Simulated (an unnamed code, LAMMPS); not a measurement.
# A ladder of settings on liquid dimethylformamide at 298 K (192 atoms), part 4 of 4

Aim: see how far forces, energy, pressure and gap of liquid dimethylformamide at 298 K (192 atoms) move when the settings change, and what each change costs. A setting counts as converged where the r.m.s. difference of forces stays under 1 % of the r.m.s. force.

unnamed code; Kohn-Sham DFT, PBE+D3(BJ), PAW (set soft_2), plane waves.

The cell: 48 C, 16 N, 16 O and 112 H. The network of contacts between molecules at the start is that of the classical potential that made the cell. The Brillouin zone is sampled at Γ only, in a cell whose shortest periodic width is 13 Å.

So far, gap on the k-mesh (eV): step 12 (the reference in detail) 4.18.

**13. Local order**

These statistics describe the geometry on which the runs were made.

Density 0.945 g/cm³, 10.71 Å³ an atom.

g(r), total and by pair (bins of 0.2 Å):

| r (Å) | total | H-H | H-C | H-N | H-O | C-C | C-N |
| --- | --- | --- | --- | --- | --- | --- | --- |
| 1.00 | 2.41 | 0.00 | 8.25 | 0.00 | 0.00 | 0.00 | 0.00 |
| 1.20 | 2.21 | 0.00 | 5.95 | 0.00 | 0.00 | 0.00 | 0.00 |
| 1.40 | 1.05 | 0.00 | 0.00 | 0.00 | 0.00 | 0.00 | 25.25 |
| 1.60 | 0.15 | 0.38 | 0.00 | 0.00 | 0.00 | 0.00 | 0.46 |
| 1.80 | 1.21 | 3.54 | 0.00 | 0.00 | 0.00 | 0.00 | 0.00 |
| 2.00 | 1.09 | 0.22 | 0.00 | 8.72 | 1.68 | 0.00 | 0.00 |
| 2.20 | 0.60 | 0.57 | 0.00 | 3.17 | 0.18 | 0.00 | 0.00 |
| 2.40 | 0.81 | 0.63 | 0.33 | 0.00 | 1.42 | 4.84 | 0.00 |
| 2.60 | 0.90 | 0.62 | 1.52 | 0.13 | 1.63 | 0.89 | 0.00 |
| 2.80 | 0.84 | 1.04 | 1.04 | 0.17 | 1.16 | 0.00 | 0.00 |
| 3.00 | 0.83 | 0.84 | 1.15 | 0.45 | 1.03 | 0.00 | 0.00 |
| 3.20 | 0.87 | 1.02 | 1.15 | 0.49 | 1.02 | 0.00 | 0.00 |
| 3.40 | 1.06 | 0.98 | 1.54 | 0.35 | 1.42 | 0.55 | 0.18 |
| 3.60 | 1.07 | 1.18 | 1.09 | 0.56 | 1.15 | 0.82 | 0.40 |
| 3.80 | 0.99 | 1.11 | 0.81 | 0.53 | 1.64 | 1.13 | 0.58 |
| 4.00 | 1.04 | 1.18 | 0.76 | 0.86 | 1.33 | 1.33 | 0.92 |
| 4.20 | 0.99 | 1.04 | 0.83 | 1.08 | 1.13 | 1.12 | 1.07 |
| 4.40 | 0.94 | 0.83 | 0.94 | 1.17 | 0.96 | 1.06 | 0.77 |
| 4.60 | 1.04 | 0.89 | 1.06 | 1.49 | 0.95 | 1.08 | 1.20 |
| 4.80 | 0.95 | 0.99 | 0.92 | 1.21 | 0.47 | 1.03 | 1.21 |
| 5.00 | 0.94 | 0.85 | 0.96 | 1.11 | 0.98 | 0.85 | 1.52 |
| 5.20 | 1.02 | 0.95 | 1.07 | 0.96 | 1.06 | 0.97 | 1.50 |
| 5.40 | 0.98 | 0.97 | 1.02 | 0.75 | 0.86 | 1.07 | 1.54 |
| 5.60 | 1.06 | 1.10 | 1.00 | 1.22 | 0.78 | 1.14 | 1.26 |
| 5.80 | 0.99 | 0.94 | 1.08 | 0.95 | 1.10 | 0.99 | 0.92 |
| 6.00 | 1.01 | 1.06 | 0.90 | 1.05 | 0.95 | 1.12 | 0.74 |
| 6.20 | 1.04 | 1.10 | 1.01 | 1.10 | 1.00 | 1.06 | 0.91 |

Bonds by pair of elements; cutoffs follow the first minimum of g(r), held within bounds set by covalent radii, and pairs that aren't listed don't count as bonded:

| pair A-B | cutoff (Å) | bonds | mean length (Å) | spread (Å) | shortest (Å) | B about A | A about B |
| --- | --- | --- | --- | --- | --- | --- | --- |
| H-C | 1.34 | 112 | 1.10 | 0.034 | 1.02 | 1 | 2.33 |
| C-N | 1.79 | 48 | 1.41 | 0.043 | 1.32 | 1 | 3 |
| C-O | 1.62 | 16 | 1.22 | 0.02 | 1.17 | 0.333 | 1 |

How many atoms have how many bonded neighbours:

| element | mean | 1 | 3 | 4 |
| --- | --- | --- | --- | --- |
| C | 3.67 | 0 | 16 | 32 |
| H | 1 | 112 | 0 | 0 |
| N | 3 | 0 | 16 | 0 |
| O | 1 | 16 | 0 | 0 |

Bond angles, per cent of each kind in bins of 5°:

| angle (°) | H-C-N | H-C-H | C-N-C | H-C-O | N-C-O |
| --- | --- | --- | --- | --- | --- |
| 100–105 | 8.9 | 16.7 | 0.0 | 0.0 | 0.0 |
| 105–110 | 38.4 | 39.6 | 0.0 | 0.0 | 0.0 |
| 110–115 | 42.0 | 31.2 | 12.5 | 0.0 | 0.0 |
| 115–120 | 10.7 | 11.5 | 47.9 | 31.2 | 6.2 |
| 120–125 | 0.0 | 1.0 | 31.2 | 62.5 | 43.8 |
| 125–130 | 0.0 | 0.0 | 8.3 | 0.0 | 37.5 |
| 130–135 | 0.0 | 0.0 | 0.0 | 6.2 | 12.5 |

Bond angles (no mean is given where the spread exceeds 20°):

| angle | count | mean (°) | spread (°) |
| --- | --- | --- | --- |
| H-C-N | 112 | 110 | 3.8 |
| H-C-H | 96 | 109 | 4.6 |
| C-N-C | 48 | 120 | 3.7 |
| H-C-O | 16 | 121 | 3.1 |
| N-C-O | 16 | 126 | 3.5 |

Bond length by coordination (bonds to H left out):

| element | coordination | atoms | mean bond length (Å) |
| --- | --- | --- | --- |
| C | 3 | 16 | 1.29 |
| C | 4 | 32 | 1.44 |

Counting bonds as in the table, 67 % of C atoms have 4, all H atoms have 1, all N atoms have 3 and all O atoms have 1 bonded neighbour. The H-C-N angle averages 110° with a spread of 4°.

A closer look about C148, which bears the longest force: 14 atoms, nearest first, numbered in the order of the input, with positions taken from that point.

| atom | x | y | z | distance (Å) | bonds | intrinsic-atomic-orbital charge (e) | Fx | Fy | Fz (eV/Å) |
| --- | --- | --- | --- | --- | --- | --- | --- | --- | --- |
| C148 | 0.00 | 0.00 | 0.00 | 0.00 | 3 | 0.27 | 0.88 | 3.78 | 3.05 |
| H156 | 0.69 | -0.07 | 0.89 | 1.13 | 1 | 0.09 | -0.14 | 0.13 | -0.20 |
| O149 | -0.20 | -0.94 | -0.67 | 1.17 | 1 | -0.46 | -1.22 | -2.80 | -3.09 |
| N146 | -0.49 | 1.31 | -0.08 | 1.40 | 3 | -0.16 | 0.40 | -2.30 | -0.08 |
| C147 | -0.13 | 2.19 | 0.97 | 2.40 | 4 | -0.38 | 2.28 | 0.24 | 0.48 |
| C145 | -1.48 | 1.72 | -1.07 | 2.51 | 4 | -0.43 | -0.10 | -0.22 | 1.67 |
| H152 | -1.37 | 1.01 | -1.85 | 2.52 | 1 | 0.21 | -0.24 | -0.70 | -1.21 |
| H155 | 0.68 | 1.73 | 1.70 | 2.52 | 1 | 0.15 | -1.39 | 0.64 | -1.47 |
| H33 | 2.47 | 1.21 | -0.69 | 2.83 | 1 | 0.19 | -0.48 | 0.55 | -1.13 |
| O77 | -0.52 | -1.95 | 2.19 | 2.98 | 1 | -0.49 | -1.14 | -1.11 | -2.61 |
| H35 | 3.01 | -0.27 | 0.00 | 3.02 | 1 | 0.19 | -0.18 | 0.10 | 0.37 |
| H154 | -0.98 | 2.45 | 1.57 | 3.07 | 1 | 0.17 | -0.58 | 0.53 | 0.49 |
| H150 | -2.50 | 1.70 | -0.64 | 3.09 | 1 | 0.18 | 0.17 | 0.09 | -0.21 |
| H153 | 0.34 | 3.07 | 0.46 | 3.12 | 1 | 0.17 | -0.29 | 0.08 | 0.88 |

The column of bonds counts only the pairs H-C within 1.34 Å, C-N within 1.79 Å, C-O within 1.62 Å; other neighbours, such as metal atoms beside each other in a compound, aren't counted, and periodic images can show an atom twice.

**14. What came out**

| Item | Value |
| --- | --- |
| free energy per atom | -151.3677 eV/atom |
| pressure | 2.035 GPa |
| r.m.s. force component | 0.9355 eV/Å |
| gap (highest filled to lowest empty level) | 4.18 eV |
| wall time of the 8 DFT runs | 3.7 min |

**Reading.** No finished run tests a higher cutoff or a denser k-mesh on its own, so convergence there is open. Of the numerical variants, support functions low (0.65 %) stays within 1 % of the reference; cutoff 350 eV (2.4 %) and cutoff 200 eV (73 %) lie over 1 %. The change to dispersion D3(BJ)+ATM moves the forces by 0.37 meV/Å r.m.s. (0.040 %). Left aside here: spin polarised (0.015 meV/Å). At 192 atoms the run with support functions low takes roughly 5.7 times the time of plane waves (whose run also made extra analyses, so the like-for-like ratio is larger), in 11 SCF cycles against 11. Differences between support functions and plane waves include what basis error the plane-wave run still has.

In the run with charge +1 (smearing 0.025 eV, spin polarised): the moment of 0.73 μB falls short of a whole electron because smearing spreads the odd electron over both spins. In the reference run: the highest filled and lowest empty levels differ by 4.18 eV (at Γ alone); a semilocal functional tends to put such gaps too low. In a disordered cell it changes from sample to sample and from frame to frame. Counting bonds as in the table, 67 % of C atoms have 4, all H atoms have 1, all N atoms have 3 and all O atoms have 1 bonded neighbour.

What to keep in mind: In the spin-polarised runs the search for a state of lower energy was switched off. The force components of 0.94 eV/Å r.m.s. hold both thermal displacement and the mismatch between the potential that made the cell and DFT, above all in bond lengths inside molecules. The pressure of 2.0 GPa is that of one thermal frame, in which the classical model's bond lengths enter as well as the volume, without the kinetic term and with the strain of bonds inside molecules. Charged cells carry a uniform neutralising background, with no correction for images.

Wall times in the study that this comes from, which may hold more runs than are used here (H7C3NO, 192 atoms):

| program | run | level | charge | k-mesh | cutoff | hardware | runs | wall time |
| --- | --- | --- | --- | --- | --- | --- | --- | --- |
| unnamed code | SCF and DOS | PBE+D3(BJ) | 0 | 1×1×1 | 420 eV | 4 threads of AMD EPYC 9R45 (Zen 5), shared host | 3 | 14 to 16 s each |
| unnamed code | SCF and DOS | PBE+D3(BJ) | 0 | 1×1×1 | 350 eV | 4 threads of AMD EPYC 9R45 (Zen 5), shared host | 1 | 11 s |
| unnamed code | SCF and DOS | PBE+D3(BJ), spin-polarised | 0 | 1×1×1 | 420 eV | 4 threads of AMD EPYC 9R45 (Zen 5), shared host | 1 | 17 s |
| unnamed code | SCF and DOS | PBE+D3(BJ), spin-polarised | +1 | 1×1×1 | 420 eV | 4 threads of AMD EPYC 9R45 (Zen 5), shared host | 1 | 60 s |
| unnamed code | SCF and DOS | PBE+D3(BJ), low-accuracy support functions | 0 | 1×1×1 | 420 eV | 4 threads of AMD EPYC 9R45 (Zen 5), shared host | 1 | 82 s |
| unnamed code | SCF and DOS (altered settings) | PBE+D3(BJ) | 0 | 1×1×1 | 200 eV | 4 threads of AMD EPYC 9R45 (Zen 5), shared host | 1 | 6.2 s |

[Hosts, paths, dates, database ids (printed as entryN), source tags and the programs' standing remarks are cut or masked in the printed files.]
